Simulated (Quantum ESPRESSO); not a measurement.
# Tuning the work function of Al(100), part 7 of 10

Which overlayers raise and which lower the work function of Al(100), and does electronegativity predict it?

Quantum ESPRESSO 7.5; plane-wave DFT, PBE, GBRV ultrasoft pseudopotentials.

So far. Step 9 (Self-consistent run, Ag overlayer): Inside the slab this potential holds the local part of the pseudopotentials, which can be repulsive at the nuclei; only its value in the vacuum has a meaning of its own. Step 10 (Projected density of states, Ag overlayer): The atomic orbitals miss 0.7 % of the occupied states; for empty states the projections can miss much more.

## (11) Relaxing the ions, Au overlayer

System of this step: Al(100), 5 layers, one monolayer of Au on hollow sites. The cell holds 6 atoms: 5 Al and 1 Au. Cell: a = 2.864 Å, b = 2.864 Å, c = 27.100 Å, α = 90.0°, β = 90.0°, γ = 90.0°. It derives from Al. Vacuum lies along c.

Au.relax.in

```
&control
  prefix = 'Au.relax'
  outdir = './out'
  pseudo_dir = './pseudo'
  nstep = 40
  forc_conv_thr = 0.001
  calculation = 'relax'
/
&system
  ibrav = 0
  nat = 6
  ntyp = 2
  ecutwfc = 40
  ecutrho = 200
  occupations = 'smearing'
  smearing = 'mv'
  degauss = 0.02
/
&electrons
  conv_thr = 1e-07
  mixing_beta = 0.4
  electron_maxstep = 120
  mixing_mode = 'local-TF'
/
&ions
/
ATOMIC_SPECIES
  Al  26.9815  al_pbe_v1.uspp.F.UPF
  Au  196.9666  au_pbe_v1.uspp.F.UPF
CELL_PARAMETERS angstrom
  2.86378246380552 0.00000000000000 0.00000000000000
  0.00000000000000 2.86378246380552 0.00000000000000
  0.00000000000000 0.00000000000000 27.10000000000000
ATOMIC_POSITIONS crystal
  Al  0.000000000000 0.000000000000 0.306273062731 0 0 0
  Al  0.500000000000 0.500000000000 0.380996309963 0 0 0
  Al  0.000000000000 0.000000000000 0.455719557196 0 0 0
  Al  0.500000000000 0.500000000000 0.530442804428
  Al  0.000000000000 0.000000000000 0.605166051661
  Au  0.500000000000 0.500000000000 0.663560521268
K_POINTS automatic
  8 8 1 0 0 0
```

Launch:

```sh
> OMP_NUM_THREADS=1 mpirun -n 4 pw.x -nk 4 -in Au.relax.in > Au.relax.out
```

Output:

```text
[banner, memory and clock lines left out]
Program PWSCF v.7.5 starts
[...]
Message from routine setup:
[...]
number of electrons       =        26.00
     number of Kohn-Sham states=           17
     kinetic-energy cutoff     =      40.0000  Ry
     charge density cutoff     =     200.0000  Ry
[...]
number of k points=    15  Marzari-Vanderbilt smearing, width (Ry)=  0.0200
[...]
Dense  grid:    71623 G-vectors     FFT dimensions: (  25,  25, 240)
[...]
negative rho (up, down):  1.938E-04 0.000E+00
     Starting wfcs are   29 randomized atomic wfcs
[...]
negative rho (up, down):  1.633E-06 0.000E+00
[...]
estimated scf accuracy    <       4.41712791 Ry
[...]
estimated scf accuracy    <       1.32800215 Ry
[...]
estimated scf accuracy    <       0.09147531 Ry
[...]
negative rho (up, down):  3.603E-06 0.000E+00
[...]
estimated scf accuracy    <       0.01173368 Ry
[...]
negative rho (up, down):  3.322E-06 0.000E+00
[...]
estimated scf accuracy    <       0.00313070 Ry
[...]
negative rho (up, down):  7.272E-06 0.000E+00
[...]
estimated scf accuracy    <       0.00229736 Ry
[...]
negative rho (up, down):  4.969E-06 0.000E+00
[...]
estimated scf accuracy    <       0.00237312 Ry
[...]
negative rho (up, down):  2.148E-06 0.000E+00
[...]
estimated scf accuracy    <       0.00144259 Ry
[...]
negative rho (up, down):  2.955E-04 0.000E+00
[...]
estimated scf accuracy    <       0.00068263 Ry
[...]
negative rho (up, down):  1.378E-03 0.000E+00
[...]
estimated scf accuracy    <       0.00223180 Ry
[...]
negative rho (up, down):  8.527E-04 0.000E+00
[...]
estimated scf accuracy    <       0.00032072 Ry
[...]
negative rho (up, down):  2.590E-04 0.000E+00
[...]
estimated scf accuracy    <       0.00005101 Ry
[...]
negative rho (up, down):  2.192E-04 0.000E+00
[...]
estimated scf accuracy    <       0.00002839 Ry
[...]
negative rho (up, down):  2.091E-04 0.000E+00
[...]
estimated scf accuracy    <       0.00000282 Ry
[...]
negative rho (up, down):  2.184E-04 0.000E+00
[...]
estimated scf accuracy    <       0.00000235 Ry
[...]
negative rho (up, down):  2.212E-04 0.000E+00
[...]
the Fermi energy is     1.6547 ev
!    total energy              =    -148.48229927 Ry
     estimated scf accuracy    <       0.00000002 Ry
     smearing contrib. (-TS)   =      -0.00001116 Ry
     internal energy E=F+TS    =    -148.48228811 Ry
[...]
one-electron contribution =    -792.58296608 Ry
     hartree contribution      =     408.09407705 Ry
     xc contribution           =     -83.62953629 Ry
     ewald contribution        =     319.63613721 Ry
     convergence has been achieved in  16 iterations
     negative rho (up, down):  2.212E-04 0.000E+00
[...]
Total force =     0.059956     Total SCF correction =     0.000314
[...]
negative rho (up, down):  2.195E-04 0.000E+00
[...]
negative rho (up, down):  2.195E-04 0.000E+00
[...]
estimated scf accuracy    <       0.00036081 Ry
[...]
negative rho (up, down):  2.223E-04 0.000E+00
[...]
estimated scf accuracy    <       0.00010761 Ry
[...]
negative rho (up, down):  2.286E-04 0.000E+00
[...]
estimated scf accuracy    <       0.00000708 Ry
[...]
negative rho (up, down):  2.317E-04 0.000E+00
[...]
estimated scf accuracy    <       0.00000177 Ry
[...]
negative rho (up, down):  2.366E-04 0.000E+00
[...]
estimated scf accuracy    <       0.00000067 Ry
[...]
negative rho (up, down):  2.360E-04 0.000E+00
[...]
estimated scf accuracy    <       0.00000021 Ry
[...]
negative rho (up, down):  2.197E-04 0.000E+00
[...]
the Fermi energy is     1.6531 ev
!    total energy              =    -148.48546475 Ry
     estimated scf accuracy    <       0.00000007 Ry
     smearing contrib. (-TS)   =      -0.00017422 Ry
     internal energy E=F+TS    =    -148.48529052 Ry
[...]
one-electron contribution =    -788.94417974 Ry
     hartree contribution      =     406.29528422 Ry
     xc contribution           =     -83.61544578 Ry
     ewald contribution        =     317.77905078 Ry
     convergence has been achieved in   7 iterations
     negative rho (up, down):  2.197E-04 0.000E+00
[...]
Total force =     0.046031     Total SCF correction =     0.000749
[...]
negative rho (up, down):  2.169E-04 0.000E+00
[...]
negative rho (up, down):  2.148E-04 0.000E+00
[...]
estimated scf accuracy    <       0.00047236 Ry
[...]
negative rho (up, down):  2.147E-04 0.000E+00
[...]
estimated scf accuracy    <       0.00013775 Ry
[...]
negative rho (up, down):  2.199E-04 0.000E+00
[...]
estimated scf accuracy    <       0.00000775 Ry
[...]
negative rho (up, down):  2.228E-04 0.000E+00
[...]
estimated scf accuracy    <       0.00000209 Ry
[...]
negative rho (up, down):  2.290E-04 0.000E+00
[...]
estimated scf accuracy    <       0.00000077 Ry
[...]
negative rho (up, down):  2.284E-04 0.000E+00
[...]
estimated scf accuracy    <       0.00000024 Ry
[...]
negative rho (up, down):  2.265E-04 0.000E+00
[...]
estimated scf accuracy    <       0.00000008 Ry
[...]
negative rho (up, down):  2.255E-04 0.000E+00
[...]
estimated scf accuracy    <       0.00000004 Ry
[...]
negative rho (up, down):  2.167E-04 0.000E+00
[...]
the Fermi energy is     1.6486 ev
!    total energy              =    -148.48795046 Ry
     estimated scf accuracy    <       0.00000001 Ry
     smearing contrib. (-TS)   =      -0.00029778 Ry
     internal energy E=F+TS    =    -148.48765267 Ry
[...]
one-electron contribution =    -784.93109326 Ry
     hartree contribution      =     404.31305651 Ry
     xc contribution           =     -83.60188021 Ry
     ewald contribution        =     315.73226429 Ry
     convergence has been achieved in   9 iterations
     negative rho (up, down):  2.167E-04 0.000E+00
[...]
Total force =     0.032019     Total SCF correction =     0.000177
[...]
negative rho (up, down):  2.109E-04 0.000E+00
[...]
negative rho (up, down):  2.062E-04 0.000E+00
[...]
estimated scf accuracy    <       0.00089565 Ry
[...]
negative rho (up, down):  2.037E-04 0.000E+00
[...]
estimated scf accuracy    <       0.00026726 Ry
[...]
negative rho (up, down):  2.093E-04 0.000E+00
[...]
estimated scf accuracy    <       0.00001498 Ry
[...]
negative rho (up, down):  2.124E-04 0.000E+00
[...]
estimated scf accuracy    <       0.00000477 Ry
[...]
negative rho (up, down):  1.983E-04 0.000E+00
[...]
the Fermi energy is     1.6436 ev
!    total energy              =    -148.49098939 Ry
     estimated scf accuracy    <          3.9E-10 Ry
     smearing contrib. (-TS)   =      -0.00036343 Ry
     internal energy E=F+TS    =    -148.49062596 Ry
[...]
one-electron contribution =    -768.49103913 Ry
     hartree contribution      =     396.17272519 Ry
     xc contribution           =     -83.55743559 Ry
     ewald contribution        =     307.38512357 Ry
     convergence has been achieved in  11 iterations
     negative rho (up, down):  1.983E-04 0.000E+00
[...]
Total force =     0.004744     Total SCF correction =     0.000095
[...]
negative rho (up, down):  1.977E-04 0.000E+00
[...]
negative rho (up, down):  1.972E-04 0.000E+00
[...]
estimated scf accuracy    <       0.00006950 Ry
[...]
negative rho (up, down):  1.969E-04 0.000E+00
[...]
estimated scf accuracy    <       0.00003260 Ry
[...]
negative rho (up, down):  1.976E-04 0.000E+00
[...]
estimated scf accuracy    <       0.00000179 Ry
[...]
negative rho (up, down):  1.984E-04 0.000E+00
[...]
estimated scf accuracy    <       0.00000094 Ry
[...]
negative rho (up, down):  1.992E-04 0.000E+00
[...]
estimated scf accuracy    <       0.00000041 Ry
[...]
negative rho (up, down):  1.993E-04 0.000E+00
[...]
estimated scf accuracy    <       0.00000012 Ry
[...]
negative rho (up, down):  1.995E-04 0.000E+00
[...]
estimated scf accuracy    <       0.00000001 Ry
[...]
negative rho (up, down):  1.995E-04 0.000E+00
[...]
estimated scf accuracy    <          1.6E-09 Ry
[...]
negative rho (up, down):  1.983E-04 0.000E+00
[...]
the Fermi energy is     1.6481 ev
!    total energy              =    -148.49104710 Ry
     estimated scf accuracy    <          8.9E-10 Ry
     smearing contrib. (-TS)   =      -0.00035807 Ry
     internal energy E=F+TS    =    -148.49068902 Ry
[...]
one-electron contribution =    -767.30794160 Ry
     hartree contribution      =     395.58209810 Ry
     xc contribution           =     -83.55541615 Ry
     ewald contribution        =     306.79057062 Ry
     convergence has been achieved in   9 iterations
     negative rho (up, down):  1.983E-04 0.000E+00
[...]
Total force =     0.004306     Total SCF correction =     0.000144
[...]
negative rho (up, down):  1.986E-04 0.000E+00
[...]
negative rho (up, down):  1.981E-04 0.000E+00
[...]
estimated scf accuracy    <       0.00003285 Ry
[...]
negative rho (up, down):  1.977E-04 0.000E+00
[...]
estimated scf accuracy    <       0.00001655 Ry
[...]
negative rho (up, down):  1.980E-04 0.000E+00
[...]
estimated scf accuracy    <       0.00000094 Ry
[...]
negative rho (up, down):  1.987E-04 0.000E+00
[...]
estimated scf accuracy    <       0.00000051 Ry
[...]
negative rho (up, down):  1.991E-04 0.000E+00
[...]
estimated scf accuracy    <       0.00000013 Ry
[...]
negative rho (up, down):  1.994E-04 0.000E+00
[...]
estimated scf accuracy    <          8.0E-09 Ry
[...]
negative rho (up, down):  1.996E-04 0.000E+00
[...]
estimated scf accuracy    <          5.8E-09 Ry
[...]
negative rho (up, down):  1.995E-04 0.000E+00
[...]
the Fermi energy is     1.6515 ev
!    total energy              =    -148.49108604 Ry
     estimated scf accuracy    <          8.1E-10 Ry
     smearing contrib. (-TS)   =      -0.00034105 Ry
     internal energy E=F+TS    =    -148.49074498 Ry
[...]
one-electron contribution =    -766.87853511 Ry
     hartree contribution      =     395.36553415 Ry
     xc contribution           =     -83.55498165 Ry
     ewald contribution        =     306.57723763 Ry
     convergence has been achieved in   8 iterations
     negative rho (up, down):  1.995E-04 0.000E+00
[...]
Total force =     0.004367     Total SCF correction =     0.000089
[...]
negative rho (up, down):  2.001E-04 0.000E+00
[...]
negative rho (up, down):  2.001E-04 0.000E+00
[...]
estimated scf accuracy    <       0.00003206 Ry
[...]
negative rho (up, down):  1.992E-04 0.000E+00
[...]
estimated scf accuracy    <       0.00001260 Ry
[...]
negative rho (up, down):  1.990E-04 0.000E+00
[...]
estimated scf accuracy    <       0.00000084 Ry
[...]
negative rho (up, down):  1.990E-04 0.000E+00
[...]
estimated scf accuracy    <       0.00000020 Ry
[...]
negative rho (up, down):  1.994E-04 0.000E+00
[...]
estimated scf accuracy    <       0.00000002 Ry
[...]
negative rho (up, down):  2.000E-04 0.000E+00
[...]
estimated scf accuracy    <          9.1E-09 Ry
[...]
negative rho (up, down):  2.013E-04 0.000E+00
[...]
the Fermi energy is     1.6539 ev
!    total energy              =    -148.49112400 Ry
     estimated scf accuracy    <          7.6E-10 Ry
     smearing contrib. (-TS)   =      -0.00030966 Ry
     internal energy E=F+TS    =    -148.49081434 Ry
[...]
one-electron contribution =    -766.69709976 Ry
     hartree contribution      =     395.27230051 Ry
     xc contribution           =     -83.55504787 Ry
     ewald contribution        =     306.48903278 Ry
     convergence has been achieved in   7 iterations
     negative rho (up, down):  2.013E-04 0.000E+00
[...]
Total force =     0.004612     Total SCF correction =     0.000124
[...]
negative rho (up, down):  2.017E-04 0.000E+00
[...]
negative rho (up, down):  2.007E-04 0.000E+00
[...]
estimated scf accuracy    <       0.00003861 Ry
[...]
negative rho (up, down):  1.989E-04 0.000E+00
[...]
estimated scf accuracy    <       0.00001883 Ry
[...]
negative rho (up, down):  1.996E-04 0.000E+00
[...]
estimated scf accuracy    <       0.00000209 Ry
[...]
negative rho (up, down):  2.003E-04 0.000E+00
[...]
estimated scf accuracy    <       0.00000092 Ry
[...]
negative rho (up, down):  2.011E-04 0.000E+00
[...]
estimated scf accuracy    <       0.00000018 Ry
[...]
negative rho (up, down):  2.017E-04 0.000E+00
[...]
estimated scf accuracy    <       0.00000002 Ry
[...]
negative rho (up, down):  2.027E-04 0.000E+00
[...]
estimated scf accuracy    <          6.8E-09 Ry
[...]
negative rho (up, down):  2.026E-04 0.000E+00
[...]
estimated scf accuracy    <          2.8E-09 Ry
[...]
negative rho (up, down):  2.030E-04 0.000E+00
[...]
the Fermi energy is     1.6564 ev
!    total energy              =    -148.49117185 Ry
     estimated scf accuracy    <          4.5E-10 Ry
     smearing contrib. (-TS)   =      -0.00026377 Ry
     internal energy E=F+TS    =    -148.49090808 Ry
[...]
one-electron contribution =    -766.04225981 Ry
     hartree contribution      =     394.94393827 Ry
     xc contribution           =     -83.55393504 Ry
     ewald contribution        =     306.16134849 Ry
     convergence has been achieved in   9 iterations
     negative rho (up, down):  2.030E-04 0.000E+00
[...]
Total force =     0.004850     Total SCF correction =     0.000134
[...]
negative rho (up, down):  2.033E-04 0.000E+00
[...]
negative rho (up, down):  2.011E-04 0.000E+00
[...]
estimated scf accuracy    <       0.00012669 Ry
[...]
negative rho (up, down):  1.964E-04 0.000E+00
[...]
estimated scf accuracy    <       0.00005743 Ry
[...]
negative rho (up, down):  1.981E-04 0.000E+00
[...]
estimated scf accuracy    <       0.00000541 Ry
[...]
negative rho (up, down):  1.997E-04 0.000E+00
[...]
estimated scf accuracy    <       0.00000208 Ry
[...]
negative rho (up, down):  2.009E-04 0.000E+00
[...]
estimated scf accuracy    <       0.00000017 Ry
[...]
negative rho (up, down):  2.018E-04 0.000E+00
[...]
estimated scf accuracy    <       0.00000013 Ry
[...]
negative rho (up, down):  2.034E-04 0.000E+00
[...]
estimated scf accuracy    <       0.00000004 Ry
[...]
negative rho (up, down):  2.040E-04 0.000E+00
[...]
```

Run time: 4 min. Hardware: 4 MPI ranks of Arm Neoverse V1, shared host; peak memory 0.78 GiB; 16 min of CPU time.

Relaxation path:

| step | energy less that of the first step (eV) | largest force (eV/Å) |
| --- | --- | --- |
| 1 | 0.0000 | 1.1439 |
| 2 | -0.0431 | 0.9035 |
| 3 | -0.0769 | 0.6534 |
| 4 | -0.1061 | 0.3380 |
| 5 | -0.1149 | 0.1171 |
| 6 | -0.1158 | 0.1225 |
| 7 | -0.1168 | 0.1371 |
| 8 | -0.1182 | 0.1185 |
| 9 | -0.1190 | 0.0805 |
| 10 | -0.1196 | 0.1059 |
| 11 | -0.1201 | 0.1079 |
| 12 | -0.1207 | 0.0994 |
| 13 | -0.1218 | 0.0742 |
| 14 | -0.1230 | 0.0573 |
| 15 | -0.1233 | 0.0279 |
| 16 | -0.1234 | 0.0053 |

The atoms that moved most (Å):

| atom | dx | dy | dz | length |
| --- | --- | --- | --- | --- |
| Au6 | 0.000 | 0.000 | 0.225 | 0.225 |
| Al4 | 0.000 | 0.000 | 0.013 | 0.013 |
| Al5 | 0.000 | 0.000 | -0.009 | 0.009 |

Final coordinates:

```cif
data_structure
_symmetry_space_group_name_H-M 'P 1'
_symmetry_Int_Tables_number 1
_cell_length_a 2.8638
_cell_length_b 2.8638
_cell_length_c 27.1000
_cell_angle_alpha 90.000
_cell_angle_beta 90.000
_cell_angle_gamma 90.000
_cell_volume 222.25
loop_
_atom_site_label
_atom_site_type_symbol
_atom_site_fract_x
_atom_site_fract_y
_atom_site_fract_z
_atom_site_occupancy
Al1 Al 0.00000 0.00000 0.30627 1
Al2 Al 0.50000 0.50000 0.38100 1
Al3 Al 0.00000 0.00000 0.45572 1
Al4 Al 0.50000 0.50000 0.53091 1
Al5 Al 0.00000 0.00000 0.60482 1
Au6 Au 0.50000 0.50000 0.67187 1
```

The relaxation lowers the energy by 21 meV an atom. On the free atoms the largest force ends at 0.005 eV/Å.

Read from the output:

| Quantity | Value |
| --- | --- |
| free energy | -2020.3280 eV |
| Fermi energy | 1.665 eV |

(Part 7 of 10 ends here.)

[Logs are printed without paths, hosts, clocks, repeated set-up lines and the standing remarks that a program may print on its own settings, such as how far it seeks lower states.]

[Hosts, paths, dates, database ids (printed as entryN), source tags and the programs' standing remarks are cut or masked in the printed files.]

[Maps of the electrostatic potential energy from the unnamed code leave out the sawtooth potential of an applied field or a dipole correction, so their vacuum need not be flat; planar profiles and work functions include it.]
